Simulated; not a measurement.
Records of electronic-structure calculations.

```xyz
4
Lattice="3.959 0.000 0.000 -1.980 3.429 0.000 0.000 0.000 4.819" Properties=species:S:1:pos:R:3 pbc="T T T" subject="MgGaGeH: relaxing a made-up structure" method="DFT, r2SCAN, plane-wave PAW, files of the set soft_1, scalar-relativistic, no spin, cell and ions relaxed at zero pressure; PAW set soft_1 (and 1 further level or step)" program="unnamed code" settings_of_one_run="cutoff 500 eV, 8×8×6 k-mesh, Fermi-Dirac occupations, smearing width 0.05 eV, PAW set soft 1" cost="2 runs, 43 s in all on 4 threads of Arm Neoverse V2, shared host (the runs of this entry)" notes="Bands cross the Fermi level, so it is a metal or semimetal at this level." space_group_relaxed="P3m1" conventional_cell="a = 3.959, b = 3.959, c = 4.819 Å; α = 90.0°, β = 90.0°, γ = 120.0°" volume_per_atom="16.35 Å³ (guess 14.68)"
Ge    0.000    0.000    1.890
Ga    0.000    2.286    2.761
Mg    1.980    1.143    0.217
H     0.000    2.286    4.426
```

[Logs are printed without paths, hosts, clocks, repeated set-up lines and the standing remarks that a program may print on its own settings, such as how far it seeks lower states.]

[Hosts, paths, dates, database ids (printed as entryN), source tags and the programs' standing remarks are cut or masked in the printed files.]
